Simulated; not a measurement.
## SiC/AlN/HfN: a contact from a semiconductor to a metal

Aim: where the metal's Fermi level sits in the semiconductor's gap in SiC/AlN/HfN, and what the stack passes. The semiconductor is SiC zinc blende(111), undoped, with its far face capped by hydrogen, and the metal is HfN rock salt(111), with AlN zinc blende(111) between them (whole bilayers). After relaxation the nearest pair at the metal is Hf–Al at 3.22 Å, at a slant. The common net has a side of 3.111 Å, which strains the semiconductor by +0.4 %, the layer between by +0.0 % and the metal by -2.9 %, against typed lattice constants near PBE's. The first steps treat the bulk crystals alone.

Program: an electronic-structure code. Level of theory: PBE DFT, plane waves, PAW files, in the first sound run; inputs show where later runs differ. Results are calculated unless marked as measured.

**1. Starting point**

The structure is trigonal, space group R3m (No. 160). The conventional cell has a = 3.111 Å, b = 3.111 Å, c = 7.563 Å, α = 90.00°, β = 90.00°, γ = 120.00°. Si has 4 C at 1.89 to 1.90 Å nearest. Nearest to C lie 4 Si at 1.89 to 1.90 Å. Farther neighbours are not listed.

**2. The strained electrode, electrode SiC zinc blende(111)**

The electrode is held to the junction's net and relaxed along the normal; its spacing is used for the ideal lead layers.

Contents of input.yaml:

```yaml
crystal:
  lattice:
    - [3.111, 0.0, 0.0]
    - [-1.5555, 2.6942050312, 0.0]
    - [0.0, 0.0, 7.5625965003]
  atoms:
    - { symbol: Si, position: [0.0, 0.0, 0.0] }
    - { symbol: C, position: [0.0, 0.0, 0.25] }
    - { symbol: Si, position: [0.3333333333, 0.6666666667, 0.3333333333] }
    - { symbol: C, position: [0.3333333333, 0.6666666667, 0.5833333333] }
    - { symbol: Si, position: [0.6666666667, 0.3333333333, 0.6666666667] }
    - { symbol: C, position: [0.6666666667, 0.3333333333, 0.9166666667] }
kpoints:
  mp_grid: { grid: [12, 12, 4] }
scf:
  occupations: { method: fermi_dirac, width: 0.1 }
  max_iter: 150
hamiltonian:
  xc: pbe
relax:
  f_tol: 0.01
  max_steps: 40
  cell: { fix: [a, b, angles] }
```

Run with:

```
$ dft run input.yaml --threads 4 --pin off --max-ram 10240MiB --backend cpu --events-out ev --progress --plain --runs-dir out
```

Numbers of over 12 decimals in the logs are rounded to 6 here.

Log:

```text
Engine: dft, aarch64-unknown-linux-gnu
Pseudopotentials: kind: paw
Pseudopotential: Si, paw, valence charge 4, recommended cutoff 420 eV (normal), Si.paw
Pseudopotential: C, paw, valence charge 4, recommended cutoff 420 eV (normal), C.paw
Functional definition: PBE
  parameter kappa = 0.804
  parameter beta = 0.066725
  exchange = pbe_x(kappa = kappa, mu = beta*pi^2/3)
  correlation = pbe_c(beta = beta)
Crystal: 6 atoms, lattice volume = 63.387 Å³
Basis set: ecut = 420 eV, 1249 PW (Γ), exchange–correlation on 48×48×108 points (8 copies of the dense FFT grid, shifted against one another)
Bands: 18, of which v1, the nominal top of the filled ones, is band 12 counted from 1 (11 counted from 0)
Symmetry: 18 space group operations
Space group: R3m (ITA 160), of the structure as read, at distance tolerance 4.0e-5 Å
k-points: 69 of 576 (time reversal used)
Non-local potential: Si, projectors of the file, l = 0: 2, l = 1: 2, l = 2: 2
Non-local potential: C, projectors of the file, l = 0: 2, l = 1: 2, l = 2: 1
PAW form: soft (Blöchl's): semilocal exchange-correlation on the pseudo side does not see the compensation charge
PAW one-centre angular grid: Si, 110 points (default); XC on 64 Gauss nodes
PAW one-centre angular grid: C, 110 points (default); XC on 64 Gauss nodes
Initial density: superposition of atomic densities (neutral atoms: chi_scale 0, normalization atom), corrected by the library's trained network
Initial wavefunctions: pseudopotential atomic-orbital guess
Functional: x = pbe(κ = 0.804, μ = 0.219515), c = pbe(β = 0.066725)
SCF iter   1: F=—  HF=-2661.475167 eV  |F-HF|=—  |Δ(HF+E_count)|=         —  Δρ=2.43e-3  dr2=4.04e-3  ethr=1.77e-3  ⟨swp⟩=5.8  Hψ=7133  notcnv=0
preconditioner: auto → none  [insulator: Δε(μ)=1.324 eV  Ē_g=11.810 eV  σ=0.100 eV  W_gap=1.00  n_scr=4 (ndim 8)  ℏωp=22.8 eV  f_vac=0.000  D(μ)=0.00/eV (n_scr^D=0)  ε∞_Penn≈4.7]
SCF iter   2: F=—  HF=-2661.475128 eV  |F-HF|=—  |Δ(HF+E_count)|=   3.83e-5  Δρ=5.56e-4  dr2=6.12e-5  ethr=1.68e-5  ⟨swp⟩=2.3  Hψ=2610  notcnv=0  defer=1
SCF iter   3: F=—  HF=-2661.475286 eV  |F-HF|=—  |Δ(HF+E_count)|=   1.58e-4  Δρ=2.59e-4  dr2=1.25e-5  ethr=2.55e-7  ⟨swp⟩=2.8  Hψ=2000  notcnv=0  defer=1
iter 4 did not close the SCF: its close was put off for the readings that it lacked (scf_convergence_deferred on its scf_iter line)
SCF iter   4: F=-2661.475333 eV  HF=-2661.475333 eV  |F-HF|=1.95e-7  |Δ(HF+E_count)|=   4.64e-5  Δρ=1.37e-5  dr2=5.23e-8  ethr=5.22e-8  ⟨swp⟩=2.0  Hψ=1945  notcnv=0  defer=1
iter 5 did not close the SCF: its close was put off for the readings that it lacked (scf_convergence_deferred on its scf_iter line)
SCF iter   5: F=-2661.475333 eV  HF=-2661.475333 eV  |F-HF|=8.66e-10  |Δ(HF+E_count)|=   2.21e-7  Δρ=1.48e-6  dr2=8.81e-10  ethr=2.18e-10  ⟨swp⟩=2.0  Hψ=1976  notcnv=0  defer=1
SCF iter   6: F=-2661.475333 eV  HF=-2661.475333 eV  |F-HF|=2.14e-11  |Δ(HF+E_count)|=   1.01e-9  Δρ=2.16e-7  dr2=1.83e-11  ethr=3.67e-12  ⟨swp⟩=1.5  Hψ=3482  notcnv=0
SCF 1 converged in 6 iterations: F = -2661.475333 eV  dr2 = 1.83e-11
  greatest PAW one-centre occupation: 0.643 electrons in one spin orbital (limit 2), on the C atom at site 5 (counted from 0), in its partial waves of l = 0
relax step   1: F+E_penalty+E_count = -2661.47533294 eV  Δ(F+E_penalty+E_count) = +0.000e0 eV  max|allowed force component| = 6.664e-2 eV/Å  Δτ_max = 0.0000 Å  P = -1.240 GPa  Ω = 63.387 Å³  fix = [a, b, alpha, beta, gamma]  reactions: a -2.560, b -2.560 GPa  (6 SCF iters, dr2 threshold 1.00e-7 eV, accepted)
Crystal: 6 atoms, lattice volume = 63.481 Å³
Initial density: handed on by an earlier stage of this run
Initial wavefunctions: those handed on with the density
iter 1 solved again at ethr=5.28e-7 eV; its pass at ethr=3.10e-3 eV (dr2=1.27e-4 eV) is discarded
SCF iter   1: F=—  HF=-2661.475754 eV  |F-HF|=—  |Δ(HF+E_count)|=         —  Δρ=4.42e-4  dr2=1.36e-4  ethr=5.28e-7  ⟨swp⟩=2.8  Hψ=6956  notcnv=0
preconditioner: auto → none  [insulator: Δε(μ)=1.351 eV  Ē_g=11.807 eV  σ=0.100 eV  W_gap=1.00  n_scr=4 (ndim 8)  ℏωp=22.8 eV  f_vac=0.000  D(μ)=0.00/eV (n_scr^D=0)  ε∞_Penn≈4.7]
SCF iter   2: F=—  HF=-2661.475730 eV  |F-HF|=—  |Δ(HF+E_count)|=   2.43e-5  Δρ=1.08e-4  dr2=5.69e-6  ethr=5.28e-7  ⟨swp⟩=2.1  Hψ=1888  notcnv=0
iter 3 did not close the SCF: its close was put off for the readings that it lacked (scf_convergence_deferred on its scf_iter line)
SCF iter   3: F=-2661.475728 eV  HF=-2661.475728 eV  |F-HF|=1.28e-9  |Δ(HF+E_count)|=   1.47e-6  Δρ=2.98e-5  dr2=2.90e-7  ethr=2.37e-8  ⟨swp⟩=2.5  Hψ=2121  notcnv=0
iter 4 did not close the SCF: its close was put off for the readings that it lacked (scf_convergence_deferred on its scf_iter line)
SCF iter   4: F=-2661.475728 eV  HF=-2661.475728 eV  |F-HF|=5.16e-9  |Δ(HF+E_count)|=   2.15e-8  Δρ=4.97e-6  dr2=6.28e-9  ethr=1.21e-9  ⟨swp⟩=2.0  Hψ=2070  notcnv=0
iter 5 did not close the SCF: its close was put off for the readings that it lacked (scf_convergence_deferred on its scf_iter line)
SCF iter   5: F=-2661.475728 eV  HF=-2661.475728 eV  |F-HF|=1.36e-10  |Δ(HF+E_count)|=   5.60e-9  Δρ=6.05e-7  dr2=1.25e-10  ethr=2.62e-11  ⟨swp⟩=2.8  Hψ=2220  notcnv=0
SCF iter   6: F=-2661.475728 eV  HF=-2661.475728 eV  |F-HF|=3.64e-12  |Δ(HF+E_count)|=  1.59e-10  Δρ=9.69e-8  dr2=2.66e-12  ethr=1.00e-12  ⟨swp⟩=1.0  Hψ=3707  notcnv=0
SCF 2 converged in 6 iterations: F = -2661.475728 eV  dr2 = 2.66e-12
relax step   2: F+E_penalty+E_count = -2661.47572827 eV  Δ(F+E_penalty+E_count) = -3.953e-4 eV  max|allowed force component| = 5.388e-2 eV/Å  Δτ_max = 0.0000 Å  P = -1.555 GPa  Ω = 63.481 Å³  energy of the carried Pulay correction = -1.646e-4 eV  fix = [a, b, alpha, beta, gamma]  reactions: a -2.614, b -2.614 GPa  (6 SCF iters, dr2 threshold 6.00e-7 eV, accepted)
Crystal: 6 atoms, lattice volume = 63.530 Å³
iter 1 solved again at ethr=2.93e-7 eV; its pass at ethr=3.10e-3 eV (dr2=7.03e-5 eV) is discarded
SCF iter   1: F=—  HF=-2661.475906 eV  |F-HF|=—  |Δ(HF+E_count)|=         —  Δρ=3.58e-4  dr2=7.98e-5  ethr=2.93e-7  ⟨swp⟩=2.8  Hψ=6822  notcnv=0
preconditioner: auto → none  [insulator: Δε(μ)=1.348 eV  Ē_g=11.802 eV  σ=0.100 eV  W_gap=1.00  n_scr=4 (ndim 8)  ℏωp=22.8 eV  f_vac=0.000  D(μ)=0.00/eV (n_scr^D=0)  ε∞_Penn≈4.7]
SCF iter   2: F=—  HF=-2661.475900 eV  |F-HF|=—  |Δ(HF+E_count)|=   5.26e-6  Δρ=9.88e-5  dr2=4.32e-6  ethr=2.93e-7  ⟨swp⟩=2.3  Hψ=1939  notcnv=0
iter 3 did not close the SCF: its close was put off for the readings that it lacked (scf_convergence_deferred on its scf_iter line)
SCF iter   3: F=-2661.475899 eV  HF=-2661.475899 eV  |F-HF|=5.88e-9  |Δ(HF+E_count)|=   1.40e-6  Δρ=2.22e-5  dr2=1.46e-7  ethr=1.80e-8  ⟨swp⟩=2.6  Hψ=2039  notcnv=0
iter 4 did not close the SCF: its close was put off for the readings that it lacked (scf_convergence_deferred on its scf_iter line)
SCF iter   4: F=-2661.475899 eV  HF=-2661.475899 eV  |F-HF|=7.33e-10  |Δ(HF+E_count)|=   3.50e-9  Δρ=4.32e-6  dr2=5.66e-9  ethr=6.07e-10  ⟨swp⟩=2.1  Hψ=2056  notcnv=0
iter 5 did not close the SCF: its close was put off for the readings that it lacked (scf_convergence_deferred on its scf_iter line)
SCF iter   5: F=-2661.475899 eV  HF=-2661.475899 eV  |F-HF|=5.73e-11  |Δ(HF+E_count)|=   1.63e-9  Δρ=4.23e-7  dr2=5.84e-11  ethr=2.36e-11  ⟨swp⟩=2.2  Hψ=2083  notcnv=0
SCF iter   6: F=-2661.475899 eV  HF=-2661.475899 eV  |F-HF|=9.09e-13  |Δ(HF+E_count)|=  6.55e-11  Δρ=7.42e-8  dr2=1.46e-12  ethr=1.00e-12  ⟨swp⟩=1.0  Hψ=2777  notcnv=0
SCF 3 converged in 6 iterations: F = -2661.475899 eV  dr2 = 1.46e-12
  greatest PAW one-centre occupation: 0.642 electrons in one spin orbital (limit 2), on the C atom at site 5 (counted from 0), in its partial waves of l = 0
relax step   3: F+E_penalty+E_count = -2661.47589891 eV  Δ(F+E_penalty+E_count) = -1.706e-4 eV  max|allowed force component| = 1.724e-2 eV/Å  Δτ_max = 0.0008 Å  P = -1.724 GPa  Ω = 63.530 Å³  energy of the carried Pulay correction = -2.517e-4 eV  fix = [a, b, alpha, beta, gamma]  reactions: a -2.593, b -2.593 GPa  (6 SCF iters, dr2 threshold 6.00e-7 eV, accepted)
[...]
relax step   4: F+E_penalty+E_count = -2661.47592943 eV  Δ(F+E_penalty+E_count) = -3.053e-5 eV  max|allowed force component| = 1.277e-3 eV/Å  Δτ_max = 0.0004 Å  P = -1.715 GPa  Ω = 63.527 Å³  energy of the carried Pulay correction = -2.459e-4 eV  fix = [a, b, alpha, beta, gamma]  reactions: a -2.564, b -2.564 GPa  (6 SCF iters, dr2 threshold 1.86e-8 eV, accepted)
Initial wavefunctions: pseudopotential atomic-orbital guess (no wavefunctions were taken with the density)
iter 1 solved again at ethr=7.88e-8 eV; its pass at ethr=3.10e-3 eV (dr2=1.89e-5 eV) is discarded
SCF iter   1: F=—  HF=-2661.476164 eV  |F-HF|=—  |Δ(HF+E_count)|=         —  Δρ=1.27e-5  dr2=1.89e-8  ethr=7.88e-8  ⟨swp⟩=3.0  Hψ=10491  notcnv=0
preconditioner: auto → none  [insulator: Δε(μ)=1.347 eV  Ē_g=11.803 eV  σ=0.100 eV  W_gap=1.00  n_scr=4 (ndim 8)  ℏωp=22.8 eV  f_vac=0.000  D(μ)=0.00/eV (n_scr^D=0)  ε∞_Penn≈4.7]
SCF iter   2: F=—  HF=-2661.476189 eV  |F-HF|=—  |Δ(HF+E_count)|=   2.52e-5  Δρ=6.21e-6  dr2=4.18e-9  ethr=7.90e-11  ⟨swp⟩=3.3  Hψ=2659  notcnv=0
SCF iter   3: F=—  HF=-2661.476189 eV  |F-HF|=—  |Δ(HF+E_count)|=   8.19e-9  Δρ=3.04e-6  dr2=8.24e-10  ethr=1.74e-11  ⟨swp⟩=2.0  Hψ=1989  notcnv=0
iter 4 did not close the SCF: its close was put off for the readings that it lacked (scf_convergence_deferred on its scf_iter line)
SCF iter   4: F=-2661.476189 eV  HF=-2661.476189 eV  |F-HF|=1.82e-12  |Δ(HF+E_count)|=   2.86e-9  Δρ=1.47e-7  dr2=8.03e-12  ethr=3.43e-12  ⟨swp⟩=2.0  Hψ=2043  notcnv=0
iter 5 did not close the SCF: its close was put off for the readings that it lacked (scf_convergence_deferred on its scf_iter line)
SCF iter   5: F=-2661.476189 eV  HF=-2661.476189 eV  |F-HF|=4.55e-13  |Δ(HF+E_count)|=  9.09e-13  Δρ=6.00e-8  dr2=1.29e-12  ethr=1.00e-12  ⟨swp⟩=1.0  Hψ=1242  notcnv=0
iter 6 did not close the SCF: its close was put off for the readings that it lacked (scf_convergence_deferred on its scf_iter line)
SCF iter   6: F=-2661.476189 eV  HF=-2661.476189 eV  |F-HF|=0.00e0  |Δ(HF+E_count)|=  4.55e-13  Δρ=2.34e-8  dr2=1.49e-13  ethr=1.00e-12  ⟨swp⟩=1.0  Hψ=1242  notcnv=0
iter 7 did not close the SCF: its close was put off for the readings that it lacked (scf_convergence_deferred on its scf_iter line)
SCF iter   7: F=-2661.476189 eV  HF=-2661.476189 eV  |F-HF|=1.36e-12  |Δ(HF+E_count)|=  4.55e-13  Δρ=7.42e-9  dr2=1.97e-14  ethr=1.00e-12  ⟨swp⟩=1.0  Hψ=1242  notcnv=0
SCF iter   8: F=-2661.476189 eV  HF=-2661.476189 eV  |F-HF|=1.36e-12  |Δ(HF+E_count)|=  4.55e-13  Δρ=2.62e-9  dr2=1.72e-15  ethr=1.00e-12  ⟨swp⟩=1.2  Hψ=2775  notcnv=0
SCF 5 converged in 8 iterations: F = -2661.476189 eV  dr2 = 1.72e-15
relax step   5: F+E_penalty+E_count = -2661.47618927 eV  Δ(F+E_penalty+E_count) = -2.598e-4 eV  max|allowed force component| = 1.270e-3 eV/Å  Δτ_max = 0.0000 Å  P = -1.708 GPa  Ω = 63.527 Å³  fix = [a, b, alpha, beta, gamma]  reactions: a -2.560, b -2.560 GPa  stress off target by 4.16e-3 GPa on what of the cell is left free  SCF on the basis re-selected at this cell (its energy is not comparable with the rows above)  (8 SCF iters)
basis re-selected at this cell: Δ(F+E_penalty+E_count) = -2.598e-4 eV, ΔP = +0.007 GPa vs the last step (what re-selecting the basis moved, of the pressure what is left beyond the Pulay correction that the steps carried, after the strain that the cell walked since its last selection, with what the two solves' SCF thresholds leave and, on support functions, any second-order correction that the steps lacked; it is no m [...]
SCF converged after 8 iterations
Free energy (F): -2661.476189 eV
Harris-Foulkes:  -2661.476189 eV  (|F-HF|=1.36e-12)
Internal energy: -2661.476136 eV  (E = F + TS)
E sigma→0 (E₀):  -2661.476163 eV
Entropy (-TS):   -0.000053 eV (-0.009 meV/atom)
Fermi energy:    9.974656 eV
--- Per-component energies (eV) ---
  E_band       = 80.592370
  E_kinetic    = 403.441927
  E_local      = -317.447774  (includes V_loc(G=0)·N_el)
  E_nonlocal   = 154.698029
  E_hartree    = 96.854056
  E_xc         = -315.276818
  E_vxc        = -326.503811  (∫ρ·V_xc dr)
  E_paw        = -1835.949163  (= ΣΔE_a)
  E_vpaw       = -27.304148  (= ΣTr[D̂ρ^β])
  E_aug_tail   = 0.000035  (compensation charges beyond the density's cutoff)
  E_ewald      = -847.796427
  E_smearing   = -0.000053  (= −TS)
  E_closure    = 0.000000  (closes the sum)
  Σ components = -2661.476189   (vs F -2661.476189, Δ=0.00e0)
--- Forces (eV/Å), atoms counted from 1 ---
  atom   1  Si    -0.00000000     0.00000000    -0.00126990
  atom   2  C      0.00000000    -0.00000000     0.00126996
  atom   3  Si     0.00000000     0.00000000    -0.00126990
  atom   4  C     -0.00000000    -0.00000000     0.00126996
  atom   5  Si     0.00000000     0.00000000    -0.00126990
  atom   6  C      0.00000000    -0.00000000     0.00126996
  max |Σ_I F_I| component: 1.96e-7 eV/Å
--- Stress (GPa, compression-positive) ---
       -2.560182      -0.000000       0.000000
       -0.000000      -2.560182       0.000000
        0.000000       0.000000      -0.004164
  P = ⅓ Tr σ = -1.7082 GPa (-17.082 kbar)
--- Relaxed structure (4 steps of the walk, 4 accepted, 1 SCFs on fresh bases) ---
  F+E_penalty+E_count = -2661.47618927 eV   max|allowed force component| = 1.270e-3 eV/Å   (the final SCF, on the basis selected at the relaxed cell)
  cell:  # Å, volume = 63.5266 Å³
    - [3.111000, 0, 0]
    - [-1.555500, 2.694205, 0]
    - [0, 0, 7.579233]
  atoms:
    - { symbol: Si, position: [0, 0, -0.000159418] }
    - { symbol: C, position: [0, 0, 0.250159] }
    - { symbol: Si, position: [0.333333, 0.666667, 0.333174] }
    - { symbol: C, position: [0.333333, 0.666667, 0.583493] }
    - { symbol: Si, position: [0.666667, 0.333333, 0.666507] }
    - { symbol: C, position: [0.666667, 0.333333, 0.916826] }
```

Wall time 8.9 s (4 threads of Arm Neoverse V2, shared host); peak memory 0.42 GiB.

Relaxation path:

```csv
step,energy less that of the first step (eV),largest force component (eV/Å),pressure (GPa),volume (Å³)
1,0.0000,0.0666,-1.24,63.39
2,-0.0004,0.0539,-1.56,63.48
3,-0.0006,0.0172,-1.72,63.53
4,-0.0006,0.0013,-1.71,63.53
5*,-0.0009,0.0013,-1.71,63.53
```

Relaxation steps marked * repeat the geometry before them on a plane-wave basis chosen anew for their cell, so energy and pressure can jump there.

Forces are held to the 18 operations that the run works with; a distortion that breaks them can't arise in this run.

```csv
"conventional cell, symmetrised",before,after,change
a (Å),3.111,3.111,+0.0 %
b (Å),3.111,3.111,+0.0 %
c (Å),7.563,7.579,+0.2 %
volume (Å³/atom),10.56,10.59,+0.2 %
```

The relaxed structure:

```xyz
6
Lattice="3.1110 0.0000 0.0000 -1.5555 2.6942 0.0000 0.0000 0.0000 7.5792" Properties=species:S:1:pos:R:3 pbc="T T T"
Si    0.0000    0.0000   -0.0012
C     0.0000    0.0000    1.8960
Si    0.0000    1.7961    2.5252
C     0.0000    1.7961    4.4224
Si    1.5555    0.8981    5.0516
C     1.5555    0.8981    6.9488
```

This step gave:

```yaml
free_energy: -2661.4762 eV
fermi_energy: 9.975 eV
pressure: -1.708 GPa
```

(Part 1 of 5 ends here.)

[Logs are printed without paths, hosts, clocks, repeated set-up lines and the standing remarks that a program may print on its own settings, such as how far it seeks lower states.]

[Hosts, paths, dates, database ids (printed as entryN), source tags and the programs' standing remarks are cut or masked in the printed files.]
